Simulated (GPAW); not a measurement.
Al on a Ga site in GaN (monolayer), Al K edge of atom 1, with 3 N at 1.79 Å (trigonal planar; the defect atom itself). Method: GPAW, PBE, excited-electron core hole (neutral cell), 14-atom cell with 8.5 Å between holes, 3×3×1 k points, dipole transitions, Gaussian full width 0.9 eV up to 4 eV, rising linearly to 3.5 eV at 25 eV.

```
Al Ga N
1.0
    -8.02500    2.77994    0.00000
     1.60500   -8.33982    0.00000
     0.00000    0.00000   10.40000
Al Ga N
1 6 7
Direct
  0.00048 0.99959 0.49996
  0.42660 0.14167 0.50014
  0.85838 0.28374 0.50020
  0.28280 0.42580 0.50023
  0.71641 0.57332 0.49964
  0.14425 0.71727 0.50008
  0.57417 0.85574 0.49969
  0.77108 0.81540 0.49900
  0.18449 0.95419 0.50022
  0.61796 0.09385 0.49999
  0.04567 0.22895 0.50067
  0.47715 0.38212 0.49999
  0.90633 0.52286 0.50000
  0.33365 0.66622 0.50000
```

Energy from the bottom of the conduction band, which holds the excited electron; a common scale on which the isotropic spectrum has a mean of 1 over the first 20 eV.

| E (eV) | curve 1 | curve 2 |
| --- | --- | --- |
| -2.0 | 0.00 | 0.00 |
| -1.5 | 0.00 | 0.00 |
| -1.0 | 0.00 | 0.00 |
| -0.5 | 0.00 | 0.00 |
| 0.0 | 0.00 | 0.00 |
| 0.5 | 0.02 | 0.00 |
| 1.0 | 0.04 | 0.30 |
| 1.5 | 0.09 | 3.82 |
| 2.0 | 0.28 | 9.00 |
| 2.5 | 0.55 | 4.12 |
| 3.0 | 0.80 | 0.58 |
| 3.5 | 0.68 | 0.27 |
| 4.0 | 0.41 | 0.08 |
| 4.5 | 0.42 | 0.01 |
| 5.0 | 0.37 | 0.06 |
| 5.5 | 0.55 | 0.52 |
| 6.0 | 1.07 | 1.64 |
| 6.5 | 1.50 | 2.05 |
| 7.0 | 1.55 | 1.11 |
| 7.5 | 1.45 | 0.37 |
| 8.0 | 1.38 | 0.17 |
| 8.5 | 1.42 | 0.25 |
| 9.0 | 1.44 | 0.49 |
| 9.5 | 1.38 | 0.69 |
| 10.0 | 1.34 | 0.78 |
| 10.5 | 1.35 | 0.91 |
| 11.0 | 1.32 | 1.06 |
| 11.5 | 1.20 | 1.06 |
| 12.0 | 1.03 | 0.90 |
| 12.5 | 0.87 | 0.73 |
| 13.0 | 0.72 | 0.64 |
| 13.5 | 0.61 | 0.62 |
| 14.0 | 0.54 | 0.61 |
| 14.5 | 0.53 | 0.63 |
| 15.0 | 0.56 | 0.66 |
| 15.5 | 0.61 | 0.67 |
| 16.0 | 0.69 | 0.65 |
| 16.5 | 0.84 | 0.62 |
| 17.0 | 1.07 | 0.60 |
| 17.5 | 1.38 | 0.60 |
| 18.0 | 1.74 | 0.62 |
| 18.5 | 2.09 | 0.66 |
| 19.0 | 2.33 | 0.71 |
| 19.5 | 2.38 | 0.79 |
| 20.0 | 2.20 | 0.87 |
| 20.5 | 1.88 | 0.95 |
| 21.0 | 1.52 | 1.01 |

The curves are for the electric vector along different Cartesian axes of the cell as given, for this one atom. Which is which?

Curve 1: along x (the other in-plane axis gives the same curve within 3 %), main maxima 3.2 eV (0.82), 6.8 eV (1.56), 8.9 eV (1.45) and 19.3 eV (2.39). Curve 2: along z, main maxima 2.0 eV (9.00), 6.4 eV (2.10) and 11.3 eV (1.09). A K edge sees empty p states; at this planar three-fold site the curve for the electric vector normal to the plane peaks at 2.0 eV, where it is mainly π* that absorbs: that direction carries over 70 % of the weight there. Each direction probes the empty orbitals that point along it. Some eV above the zero the states pass the vacuum level, and features normal to the sheet may then be states of the box. In so small a cell the defects form an ordered array, and no site is far from one.

Run times and hardware (GPAW, PBE, AlGa6N7, 14 atoms, cutoff 450 eV), all on 4 MPI ranks of Arm Neoverse V1, shared host:

| run | k-mesh | spectrum's k-mesh | empty bands | core hole | wall time |
| --- | --- | --- | --- | --- | --- |
| SCF | 4×4×1 | – | – | – | 60 s |
| core-level spectrum | 2×2×1 | 3×3×1 | 182 | XCH | 3.4 min |

[Banner, clock and machine lines of the logs are left out without a mark of their own.]

[Logs are printed without paths, hosts, clocks, repeated set-up lines and the standing remarks that a program may print on its own settings, such as how far it seeks lower states.]

[Hosts, paths, dates, database ids (printed as entryN), source tags and the programs' standing remarks are cut or masked in the printed files.]

[Lists of maxima count a maximum above −3 eV only where it reaches 4 % of the highest in the window and stands out from its surroundings by 2 % of it (1.5 % where it reaches 55 %); shoulders and weaker maxima are passed over, and of the rest the first, up to two pre-edge ones and the few strongest are named.]
